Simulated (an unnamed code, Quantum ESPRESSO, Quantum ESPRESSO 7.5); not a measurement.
## Evanescent states of CuCl, zinc blende type, lattice constant set to 5.126 Å

How good a tunnel barrier is CuCl, zinc blende type, lattice constant set to 5.126 Å?

Program: Quantum ESPRESSO 7.5. Level of theory: plane-wave DFT, LDA, GBRV ultrasoft pseudopotentials (cross-check by the unnamed code with PAW datasets). Results are calculated unless marked as measured.

Report form: the programs' logs are mostly left out.

### Step 1. Set-up

The structure is cubic, space group F-43m (No. 216). The conventional cell has a = 5.126 Å, b = 5.126 Å, c = 5.126 Å, α = 90.00°, β = 90.00°, γ = 90.00°. Nearest to Cu lie 4 Cl at 2.22 Å. Nearest to Cl lie 4 Cu at 2.22 Å. Farther neighbours and most contacts between anions are not listed.

### Step 2. Self-consistent run

pwcond needs a cell whose third axis lies along the current and stands perpendicular to the other two.

The input, scf.in:

```
&control
  prefix = 'scf'
  outdir = './out'
  pseudo_dir = './pseudo'
  calculation = 'scf'
  tprnfor = .true.
/
&system
  ibrav = 0
  nat = 4
  ntyp = 2
  ecutwfc = 40
  ecutrho = 200
  occupations = 'fixed'
  nbnd = 30
/
&electrons
  conv_thr = 1e-09
  mixing_beta = 0.6
  electron_maxstep = 120
/
ATOMIC_SPECIES
  Cu  63.5460  cu_lda_v1.2.uspp.F.UPF
  Cl  35.4500  cl_lda_v1.4.uspp.F.UPF
CELL_PARAMETERS angstrom
  3.62462936036224 0.00000000000000 0.00000000000000
  0.00000000000000 3.62462936036224 0.00000000000000
  0.00000000000000 0.00000000000000 5.12600000000000
ATOMIC_POSITIONS crystal
  Cu  0.000000000000 0.000000000000 0.000000000000
  Cl  0.500000000000 0.000000000000 0.250000000000
  Cu  0.500000000000 0.500000000000 0.500000000000
  Cl  0.000000000000 0.500000000000 0.750000000000
K_POINTS automatic
  6 6 6 0 0 0
```

Started as:

```
$ OMP_NUM_THREADS=1 mpirun -n 2 pw.x -nk 2 -in scf.in > scf.out
```

This step gave:

| Quantity | Value |
| --- | --- |
| free energy | -11888.4041 eV |
| valence top, on the run's zero | 9.116 eV |
| conduction bottom, on the run's zero | 9.848 eV |
| gap by band count | 0.7320 eV |

The run needed 16 iterations to bring the estimated error under 1e-09 Ry.

### Step 3. Complex band structure

ikind = 0 solves one period of the crystal for all kz, real and complex, at each energy and k across. ewind and epsproj trim the two-dimensional plane-wave basis; nz1 sets the subslabs.

The input, cbs.in:

```
&inputcond
  outdir = './out'
  prefixl = 'scf'
  band_file = 'cbs'
  ikind = 0
  ewind = 4.0
  epsproj = 1e-05
  nz1 = 7
  energy0 = 4.93
  denergy = -0.17
/
4
  0.00000000 0.00000000 1.00000000
  0.50000000 0.00000000 1.00000000
  0.50000000 0.50000000 1.00000000
  0.25000000 0.00000000 1.00000000
42
```

Started as:

```
$ OMP_NUM_THREADS=1 mpirun -n 2 pwcond.x -in cbs.in > cbs.out
```

Numbers from this step:

```
peak of the smallest κ at the zone centre : 0.112 Å⁻¹
energy of the peak at the zone centre     : 0.34 eV
peak of the smallest κ at (1/2, 0)        : 0.402 Å⁻¹
peak of the smallest κ at (1/2, 1/2)      : 0.563 Å⁻¹
peak of the smallest κ at (1/4, 0)        : 0.354 Å⁻¹
```

K across = (0, 0) in the cell's reciprocal vectors; values within 0.0025 1/Å of each other count once, columns are sorted by size at each energy, a dash where no further value was kept. Im kz of the slowest decaying states against energy, zero at the highest filled level of the SCF mesh:

| energy (eV) | decay 1 (Å⁻¹) | decay 2 (Å⁻¹) | decay 3 (Å⁻¹) |
| --- | --- | --- | --- |
| -2.04 | 0.05 | 0.386 | 0.398 |
| -1.87 | 0.3 | 0.355 | 0.539 |
| -1.70 | 0.135 | 0.587 | 0.643 |
| -1.53 | 0.622 | 0.797 | 1.29 |
| -1.36 | 0.647 | 0.904 | 1.28 |
| -1.02 | 0.673 | 1.05 | 1.28 |
| -0.85 | 0.675 | 1.11 | 1.3 |
| -0.68 | 0.675 | 1.16 | 1.30 |
| -0.51 | 0.677 | 1.20 | 1.29 |
| -0.34 | 0.687 | 1.24 | 1.29 |
| -0.17 | 0.701 | 1.27 | 1.28 |
| 0.00 | 0.006 | 0.016 | 0.716 |
| 0.17 | 0.101 | 0.216 | 0.729 |
| 0.34 | 0.112 | 0.297 | 0.739 |
| 0.68 | 0.051 | 0.398 | 0.753 |
| 0.85 | 0.434 | 0.756 | 1.25 |
| 1.02 | 0.463 | 0.756 | 1.24 |
| 1.19 | 0.488 | 0.754 | 1.23 |
| 1.36 | 0.509 | 0.749 | 1.23 |
| 1.53 | 0.526 | 0.741 | 1.22 |
| 1.70 | 0.541 | 0.731 | 1.21 |
| 1.87 | 0.553 | 0.716 | 1.20 |
| 2.04 | 0.563 | 0.699 | 1.19 |
| 2.21 | 0.571 | 0.676 | 1.19 |
| 2.55 | 0.581 | 0.615 | 1.17 |
| 2.72 | 0.573 | 0.584 | 1.16 |
| 2.89 | 0.519 | 0.585 | 1.15 |
| 3.06 | 0.326 | 0.554 | 0.584 |
| 3.23 | 0.582 | 0.585 | 1.14 |
| 3.40 | 0.111 | 0.578 | 1.13 |
| 3.57 | 0.176 | 0.56 | 0.573 |
| 3.74 | 0.203 | 0.529 | 0.567 |
| 3.91 | 0.216 | 0.487 | 0.558 |
| 4.25 | 0.216 | 0.36 | 0.537 |
| 4.42 | 0.206 | 0.246 | 0.524 |
| 4.59 | 0.184 | 0.51 | 1.07 |
| 4.76 | 0.195 | 0.493 | 1.06 |
| 4.93 | 0.256 | 0.474 | 1.05 |

K across = (0, 0) in the cell's reciprocal vectors. Re kz of states that move upwards against energy, zero at the highest filled level of the SCF mesh:

| energy (eV) | channel 1 (Å⁻¹) | channel 2 (Å⁻¹) | channel 3 (Å⁻¹) |
| --- | --- | --- | --- |
| -2.04 | -0.548 | - | - |
| -1.87 | 0.154 | - | - |
| -1.53 | 0.240 | 0.240 | 0.322 |
| -1.36 | 0.371 | 0.371 | 0.398 |
| -1.02 | 0.557 | 0.561 | 0.561 |
| -0.85 | -0.582 | -0.582 | -0.579 |
| -0.68 | -0.502 | -0.502 | -0.477 |
| -0.34 | -0.332 | -0.332 | -0.255 |
| -0.17 | -0.227 | -0.227 | -0.150 |
| 0.00 | - | - | - |
| 0.17 | - | - | - |
| 0.34 | - | - | - |
| 0.68 | - | - | - |
| 0.85 | 0.0847 | - | - |
| 1.02 | 0.139 | - | - |
| 1.36 | 0.223 | - | - |
| 1.53 | 0.261 | - | - |
| 1.87 | 0.331 | - | - |
| 2.04 | 0.365 | - | - |
| 2.21 | 0.399 | - | - |
| 2.55 | 0.469 | - | - |
| 2.72 | 0.506 | - | - |
| 3.06 | 0.595 | - | - |
| 3.23 | -0.562 | 0.218 | - |
| 3.57 | - | - | - |
| 3.74 | - | - | - |
| 3.91 | - | - | - |
| 4.25 | - | - | - |
| 4.42 | - | - | - |
| 4.76 | 0.520 | - | - |
| 4.93 | -0.587 | - | - |

K across = (1/2, 0) in the cell's reciprocal vectors; values within 0.0025 1/Å of each other count once, columns are sorted by size at each energy, a dash where no further value was kept. The Im kz of the slowest decaying states by energy, zero at the highest filled level of the SCF mesh:

| energy (eV) | decay 1 (Å⁻¹) | decay 2 (Å⁻¹) | decay 3 (Å⁻¹) |
| --- | --- | --- | --- |
| -2.04 | 0.113 | 0.192 | 0.491 |
| -1.87 | 0.337 | 0.614 | 1.05 |
| -1.70 | 0.065 | 0.395 | 0.692 |
| -1.53 | 0.108 | 0.419 | 0.745 |
| -1.36 | 0.42 | 0.786 | 1.13 |
| -1.02 | 0.333 | 0.847 | 1.17 |
| -0.85 | 0.126 | 0.871 | 1.19 |
| -0.68 | 0.08 | 0.195 | 0.894 |
| -0.51 | 0.268 | 0.41 | 0.916 |
| -0.34 | 0.314 | 0.543 | 0.937 |
| -0.17 | 0.345 | 0.639 | 0.96 |
| 0.00 | 0.367 | 0.717 | 0.985 |
| 0.17 | 0.383 | 0.788 | 1.01 |
| 0.34 | 0.393 | 0.854 | 1.05 |
| 0.68 | 0.402 | 0.992 | 1.13 |
| 0.85 | 0.401 | 1.08 | 1.14 |
| 1.02 | 0.398 | 1.14 | 1.19 |
| 1.19 | 0.392 | 1.15 | 1.41 |
| 1.36 | 0.383 | 1.15 | 1.41 |
| 1.53 | 0.372 | 1.16 | 1.41 |
| 1.70 | 0.358 | 1.16 | 1.20 |
| 1.87 | 0.341 | 1.12 | 1.17 |
| 2.04 | 0.321 | 1.07 | 1.17 |
| 2.21 | 0.297 | 1.03 | 1.18 |
| 2.55 | 0.233 | 0.971 | 1.03 |
| 2.72 | 0.187 | 0.945 | 0.966 |
| 2.89 | 0.119 | 0.913 | 0.921 |
| 3.06 | 0.869 | 0.898 | 1.51 |
| 3.23 | 0.828 | 0.877 | 1.55 |
| 3.40 | 0.791 | 0.856 | 1.58 |
| 3.57 | 0.755 | 0.835 | 1.61 |
| 3.74 | 0.72 | 0.814 | 1.64 |
| 3.91 | 0.686 | 0.793 | 1.65 |
| 4.25 | 0.616 | 0.75 | 1.67 |
| 4.42 | 0.581 | 0.728 | 1.68 |
| 4.59 | 0.076 | 0.544 | 0.706 |
| 4.76 | 0.119 | 0.505 | 0.682 |
| 4.93 | 0.143 | 0.464 | 0.658 |

K across = (1/2, 1/2) in the cell's reciprocal vectors; values within 0.0025 1/Å of each other count once, columns are sorted by size at each energy, a dash where no further value was kept. Table of Im kz of the slowest decaying states by energy, zero at the highest filled level of the SCF mesh:

| energy (eV) | decay 1 (Å⁻¹) | decay 2 (Å⁻¹) | decay 3 (Å⁻¹) |
| --- | --- | --- | --- |
| -2.04 | 0.463 | 0.824 | 1.03 |
| -1.70 | 0.074 | 0.429 | 0.72 |
| -1.36 | 0.597 | 0.957 | 1.09 |
| -1.02 | 0.314 | 0.579 | 1.12 |
| -0.68 | 0.54 | 0.569 | 1.09 |
| -0.34 | 0.556 | 0.777 | 0.972 |
| 0.00 | 0.54 | 0.914 | 1.33 |
| 0.34 | 0.521 | 0.943 | 1.36 |
| 0.68 | 0.497 | 0.87 | 1.06 |
| 1.02 | 0.47 | 0.746 | 1.21 |
| 1.36 | 0.438 | 0.684 | 1.29 |
| 1.53 | 0.42 | 0.659 | 1.32 |
| 1.87 | 0.379 | 0.614 | 1.37 |
| 2.21 | 0.331 | 0.573 | 1.41 |
| 2.55 | 0.27 | 0.531 | 1.43 |
| 2.89 | 0.185 | 0.486 | 1.43 |
| 3.23 | 0.437 | 1.43 | 1.49 |
| 3.57 | 0.38 | 1.43 | 1.51 |
| 3.91 | 0.31 | 1.42 | 1.52 |
| 4.25 | 0.213 | 1.42 | 1.52 |
| 4.59 | 1.41 | 1.52 | 1.65 |
| 4.93 | 1.40 | 1.52 | 1.62 |

K across = (1/4, 0) in the cell's reciprocal vectors; values within 0.0025 1/Å of each other count once, columns are sorted by size at each energy, a dash where no further value was kept. The Im kz of the slowest decaying states by energy, zero at the highest filled level of the SCF mesh:

| energy (eV) | decay 1 (Å⁻¹) | decay 2 (Å⁻¹) | decay 3 (Å⁻¹) |
| --- | --- | --- | --- |
| -2.04 | 0.077 | 0.122 | 0.466 |
| -1.87 | 0.189 | 0.347 | 0.726 |
| -1.53 | 0.422 | 0.749 | 0.91 |
| -1.36 | 0.265 | 0.468 | 0.757 |
| -1.02 | 0.786 | 0.808 | 1.07 |
| -0.85 | 0.805 | 0.894 | 1.12 |
| -0.68 | 0.059 | 0.824 | 0.966 |
| -0.34 | 0.099 | 0.861 | 1.08 |
| -0.17 | 0.205 | 0.878 | 1.13 |
| 0.00 | 0.244 | 0.259 | 0.893 |
| 0.17 | 0.295 | 0.341 | 0.907 |
| 0.34 | 0.319 | 0.41 | 0.92 |
| 0.68 | 0.346 | 0.51 | 0.942 |
| 0.85 | 0.352 | 0.549 | 0.951 |
| 1.02 | 0.354 | 0.583 | 0.959 |
| 1.36 | 0.347 | 0.641 | 0.97 |
| 1.53 | 0.338 | 0.667 | 0.974 |
| 1.87 | 0.303 | 0.715 | 0.976 |
| 2.04 | 0.274 | 0.739 | 0.974 |
| 2.21 | 0.225 | 0.764 | 0.97 |
| 2.55 | 0.331 | 0.819 | 0.829 |
| 2.72 | 0.367 | 0.74 | 0.897 |
| 3.06 | 0.409 | 0.618 | 0.877 |
| 3.23 | 0.421 | 0.562 | 0.866 |
| 3.57 | 0.438 | 0.441 | 0.842 |
| 3.74 | 0.367 | 0.442 | 0.829 |
| 3.91 | 0.265 | 0.445 | 0.815 |
| 4.25 | 0.155 | 0.446 | 0.766 |
| 4.42 | 0.199 | 0.443 | 0.735 |
| 4.76 | 0.225 | 0.433 | 0.669 |
| 4.93 | 0.223 | 0.424 | 0.633 |

### Step 4. Complex bands with pwcond.x, with nz1 = 11

How much does a setting matter? One run is repeated with a change.

cbs.w.in, as its differences from the input of step 3:

```diff
@@ -3,3 +3,3 @@
   prefixl = 'scf'
-  band_file = 'cbs'
+  band_file = 'cbs.w'
   ikind = 0
@@ -7,3 +7,3 @@
   epsproj = 1e-05
-  nz1 = 7
+  nz1 = 11
   energy0 = 4.93
```

Started as:

```
$ OMP_NUM_THREADS=1 mpirun -n 2 pwcond.x -in cbs.w.in > cbs.w.out
```

Beside the run it was changed from:

| quantity | this run | unchanged run | difference |
| --- | --- | --- | --- |
| peak of the smallest κ at the zone centre (Å⁻¹) | 0.112 | 0.112 | 0 |
| peak of the smallest κ at (1/2, 0) (Å⁻¹) | 0.402 | 0.402 | 0 |
| peak of the smallest κ at (1/2, 1/2) (Å⁻¹) | 0.563 | 0.563 | 0 |

The physical values in this table stay within 0.05 %.

### Step 5. Complex band structure, with nenergy = 0

One more run, with a changed input.

cbs.bad.in, as its differences from the input of step 3:

```diff
@@ -3,3 +3,3 @@
   prefixl = 'scf'
-  band_file = 'cbs'
+  band_file = 'cbs.bad'
   ikind = 0
@@ -16,2 +16,2 @@
   0.25000000 0.00000000 1.00000000
-42
+0
```

Started as:

```
$ OMP_NUM_THREADS=1 mpirun -n 2 pwcond.x -in cbs.bad.in > cbs.bad.out
```

The job ended.

The run finished, but its numbers are not taken as the system's. The fault: no energies.

### Step 6. The same in the unnamed code

A second code with its own PAW datasets, on the same atoms.

Level of this step: plane-wave DFT, LDA, unnamed-code PAW (unnamed code).

The input, input.yaml:

```yaml
crystal:
  lattice:
    - [3.6246293604, 0.0, 0.0]
    - [0.0, 3.6246293604, 0.0]
    - [0.0, 0.0, 5.126]
  atoms:
    - { symbol: Cu, position: [0.0, 0.0, 0.0] }
    - { symbol: Cl, position: [0.5, 0.0, 0.25] }
    - { symbol: Cu, position: [0.5, 0.5, 0.5] }
    - { symbol: Cl, position: [0.0, 0.5, 0.75] }
kpoints:
  mp_grid: { grid: [6, 6, 6] }
hamiltonian:
  xc: lda
scf:
  occupations: { method: fixed }
  convergence: { dr2_threshold: 1.0e-09 }
output:
  transmission:
    leads: [[0, 0]]
    kpoints: [[0, 0], [0.5, 0], [0.5, 0.5], [0.25, 0]]
    e_range: [-2.04, 4.93]
    de: 0.17
```

Started as:

```
$ dft run input.yaml --threads 2 --pin off --max-ram 4096MiB --backend cpu --events-out ev --progress --plain --runs-dir out
```

It took 11 s on 2 threads; peak memory 0.49 GiB.

This step gave:

```
free energy                                      : -15201.0961 eV
gap by band count                                : 0.7469 eV
symmetry operations                              : 16
slowest decay at the grid energy nearest mid-gap : 0.1139 Å⁻¹
peak of the smallest κ at the zone centre        : 0.1139 Å⁻¹
peak of the smallest κ at (1/2, 0)               : 0.4021 Å⁻¹
peak of the smallest κ at (1/2, 1/2)             : 0.5614 Å⁻¹
peak of the smallest κ at (1/4, 0)               : 0.3554 Å⁻¹
valence top, on the run's zero                   : 9.320 eV
```

K across = (0, 0) in the cell's reciprocal vectors; values within 0.0025 1/Å of each other count once, columns are sorted by size at each energy, a dash where no further value was kept. Table of Im kz of the slowest decaying states by energy, zero at the highest filled level of the SCF mesh:

| energy (eV) | decay 1 (Å⁻¹) | decay 2 (Å⁻¹) | decay 3 (Å⁻¹) |
| --- | --- | --- | --- |
| -2.04 | 0.0538 | 0.384 | 0.400 |
| -1.87 | 0.303 | 0.359 | 0.539 |
| -1.53 | 0.623 | 0.800 | 1.29 |
| -1.36 | 0.648 | 0.907 | 1.28 |
| -1.02 | 0.674 | 1.06 | 1.28 |
| -0.85 | 0.677 | 1.11 | 1.30 |
| -0.68 | 0.676 | 1.16 | 1.30 |
| -0.34 | 0.689 | 1.24 | 1.29 |
| -0.17 | 0.703 | 1.27 | 1.28 |
| 0.00 | 0.00481 | 0.718 | 1.28 |
| 0.17 | 0.102 | 0.216 | 0.731 |
| 0.34 | 0.114 | 0.297 | 0.742 |
| 0.68 | 0.0588 | 0.398 | 0.755 |
| 0.85 | 0.434 | 0.758 | 1.25 |
| 1.02 | 0.464 | 0.759 | 1.24 |
| 1.36 | 0.509 | 0.752 | 1.23 |
| 1.53 | 0.527 | 0.744 | 1.22 |
| 1.87 | 0.554 | 0.719 | 1.20 |
| 2.04 | 0.564 | 0.701 | 1.20 |
| 2.21 | 0.572 | 0.679 | 1.19 |
| 2.55 | 0.582 | 0.617 | 1.17 |
| 2.72 | 0.575 | 0.585 | 1.16 |
| 3.06 | 0.319 | 0.567 | 0.585 |
| 3.23 | 0.583 | 0.592 | 1.14 |
| 3.57 | 0.172 | 0.564 | 0.574 |
| 3.74 | 0.200 | 0.532 | 0.568 |
| 3.91 | 0.214 | 0.490 | 0.560 |
| 4.25 | 0.216 | 0.363 | 0.539 |
| 4.42 | 0.206 | 0.251 | 0.526 |
| 4.76 | 0.191 | 0.495 | 1.06 |
| 4.93 | 0.254 | 0.476 | 1.05 |

K across = (0, 0) in the cell's reciprocal vectors. The Re kz of states that move upwards by energy, zero at the highest filled level of the SCF mesh:

| energy (eV) | channel 1 (Å⁻¹) | channel 2 (Å⁻¹) | channel 3 (Å⁻¹) |
| --- | --- | --- | --- |
| -2.04 | -0.548 | - | - |
| -1.70 | 0.242 | - | - |
| -1.36 | 0.368 | 0.368 | 0.397 |
| -1.02 | 0.556 | 0.559 | 0.559 |
| -0.68 | -0.503 | -0.503 | -0.478 |
| -0.34 | -0.333 | -0.333 | -0.256 |
| 0.00 | - | - | - |
| 0.34 | - | - | - |
| 0.68 | - | - | - |
| 1.02 | 0.135 | - | - |
| 1.36 | 0.220 | - | - |
| 1.53 | 0.257 | - | - |
| 1.87 | 0.328 | - | - |
| 2.21 | 0.396 | - | - |
| 2.55 | 0.465 | - | - |
| 2.89 | 0.543 | - | - |
| 3.23 | -0.569 | 0.211 | - |
| 3.57 | - | - | - |
| 3.91 | - | - | - |
| 4.25 | - | - | - |
| 4.59 | 0.178 | - | - |
| 4.93 | -0.592 | - | - |

K across = (1/2, 0) in the cell's reciprocal vectors; values within 0.0025 1/Å of each other count once, columns are sorted by size at each energy, a dash where no further value was kept. Im kz of the slowest decaying states against energy, zero at the highest filled level of the SCF mesh:

| energy (eV) | decay 1 (Å⁻¹) | decay 2 (Å⁻¹) | decay 3 (Å⁻¹) |
| --- | --- | --- | --- |
| -2.04 | 0.120 | 0.192 | 0.489 |
| -1.70 | 0.0581 | 0.397 | 0.692 |
| -1.36 | 0.423 | 0.787 | 1.13 |
| -1.02 | 0.337 | 0.848 | 1.17 |
| -0.68 | 0.0664 | 0.193 | 0.896 |
| -0.34 | 0.313 | 0.545 | 0.940 |
| 0.00 | 0.367 | 0.720 | 0.987 |
| 0.34 | 0.393 | 0.859 | 1.06 |
| 0.68 | 0.402 | 1.000 | 1.13 |
| 1.02 | 0.399 | 1.15 | 1.21 |
| 1.36 | 0.384 | 1.16 | 1.41 |
| 1.53 | 0.373 | 1.16 | 1.35 |
| 1.87 | 0.343 | 1.12 | 1.17 |
| 2.21 | 0.299 | 1.03 | 1.18 |
| 2.55 | 0.236 | 0.967 | 1.03 |
| 2.89 | 0.126 | 0.911 | 0.919 |
| 3.23 | 0.827 | 0.875 | - |
| 3.57 | 0.754 | 0.833 | - |
| 3.91 | 0.685 | 0.792 | - |
| 4.25 | 0.616 | 0.749 | - |
| 4.59 | 0.0715 | 0.544 | 0.705 |
| 4.93 | 0.142 | 0.465 | 0.658 |

K across = (1/2, 1/2) in the cell's reciprocal vectors; values within 0.0025 1/Å of each other count once, columns are sorted by size at each energy, a dash where no further value was kept. The Im kz of the slowest decaying states by energy, zero at the highest filled level of the SCF mesh:

| energy (eV) | decay 1 (Å⁻¹) | decay 2 (Å⁻¹) | decay 3 (Å⁻¹) |
| --- | --- | --- | --- |
| -2.04 | 0.464 | 0.828 | 1.03 |
| -1.70 | 0.0768 | 0.449 | 0.715 |
| -1.36 | 0.589 | 0.964 | 1.09 |
| -1.02 | 0.316 | 0.575 | 1.12 |
| -0.68 | 0.543 | 0.567 | 1.09 |
| -0.34 | 0.555 | 0.786 | 0.965 |
| 0.00 | 0.539 | 0.916 | 1.33 |
| 0.34 | 0.520 | 0.944 | 1.36 |
| 0.68 | 0.497 | 0.859 | 1.07 |
| 1.02 | 0.469 | 0.743 | 1.22 |
| 1.36 | 0.438 | 0.682 | 1.30 |
| 1.53 | 0.420 | 0.657 | 1.33 |
| 1.87 | 0.380 | 0.613 | 1.38 |
| 2.21 | 0.331 | 0.572 | 1.42 |
| 2.55 | 0.271 | 0.530 | 1.44 |
| 2.89 | 0.186 | 0.486 | 1.44 |
| 3.23 | 0.437 | 1.44 | 1.50 |
| 3.57 | 0.380 | 1.43 | - |
| 3.91 | 0.311 | 1.43 | - |
| 4.25 | 0.214 | 1.42 | - |
| 4.59 | 1.41 | - | - |
| 4.93 | 1.41 | - | - |

K across = (1/4, 0) in the cell's reciprocal vectors; values within 0.0025 1/Å of each other count once, columns are sorted by size at each energy, a dash where no further value was kept. Table of Im kz of the slowest decaying states by energy, zero at the highest filled level of the SCF mesh:

| energy (eV) | decay 1 (Å⁻¹) | decay 2 (Å⁻¹) | decay 3 (Å⁻¹) |
| --- | --- | --- | --- |
| -2.04 | 0.0768 | 0.129 | 0.463 |
| -1.70 | 0.180 | 0.413 | 0.746 |
| -1.36 | 0.273 | 0.470 | 0.758 |
| -1.02 | 0.787 | 0.811 | 1.07 |
| -0.68 | 0.0592 | 0.826 | 0.969 |
| -0.34 | 0.0974 | 0.863 | 1.09 |
| 0.00 | 0.243 | 0.259 | 0.895 |
| 0.34 | 0.319 | 0.411 | 0.922 |
| 0.68 | 0.347 | 0.511 | 0.944 |
| 1.02 | 0.355 | 0.584 | 0.961 |
| 1.36 | 0.349 | 0.643 | 0.973 |
| 1.53 | 0.339 | 0.669 | 0.977 |
| 1.87 | 0.306 | 0.717 | 0.979 |
| 2.21 | 0.232 | 0.767 | 0.973 |
| 2.55 | 0.327 | 0.812 | 0.834 |
| 2.89 | 0.390 | 0.673 | 0.888 |
| 3.23 | 0.420 | 0.560 | 0.867 |
| 3.57 | 0.437 | 0.440 | 0.843 |
| 3.91 | 0.266 | 0.445 | 0.816 |
| 4.25 | 0.151 | 0.445 | 0.771 |
| 4.59 | 0.217 | 0.438 | 0.708 |
| 4.93 | 0.223 | 0.424 | 0.639 |

### Step 7. Worked from the printed numbers

T falls as exp(−2κd). With κ = 0.110 1/Å, 10 Å of barrier pass exp(−2 × 0.110 × 10) = 0.11 of that channel, interfaces aside.

### Step 8. What came out

```
gap on the SCF mesh                                                  : 0.73 eV
smallest κ at mid-gap among the four k points, at the zone centre    : 0.110 Å⁻¹
peak of the smallest κ in the stop band at the zone centre           : 0.112 Å⁻¹
peak of the smallest κ in the stop band at (1/2, 0)                  : 0.402 Å⁻¹
peak of the smallest κ in the stop band at (1/2, 1/2)                : 0.563 Å⁻¹
peak of the smallest κ in the stop band at (1/4, 0)                  : 0.354 Å⁻¹
energy of the peak at the zone centre, over the highest filled level : 0.34 eV
peak at the zone centre by unnamed                                   : 0.114 Å⁻¹
```

**Reading.** With a gap of 0.73 eV on the mesh, the smallest κ at mid-gap among the four k points, at the zone centre is 0.110 Å⁻¹ (LDA, GBRV ultrasoft). For a barrier with the Fermi level at mid-gap the slowest state found, at the zone centre, loses a factor of ten in probability every 10 Å or so. Stop bands away from the zone centre are mostly wider than the gap, so their peaks can lie above the conduction bottom. At the zone centre pwcond's peak is 0.112 and the unnamed code's 0.114 1/Å, 2 % apart. The gap holds only 4 points of the energy grid, so peaks are resolved roughly. The cell is the a/√2 one, turned by 45°, with two primitive cells, so X along [001] folds onto kz = 0. A semilocal gap is too small, often by a third to a half and by more in narrow-gap crystals, so real barriers decay faster.

[Logs are printed without paths, hosts, clocks, repeated set-up lines and the standing remarks that a program may print on its own settings, such as how far it seeks lower states.]

[Hosts, paths, dates, database ids (printed as entryN), source tags and the programs' standing remarks are cut or masked in the printed files.]

[Maps of the electrostatic potential energy from the unnamed code leave out the sawtooth potential of an applied field or a dipole correction, so their vacuum need not be flat; planar profiles and work functions include it.]
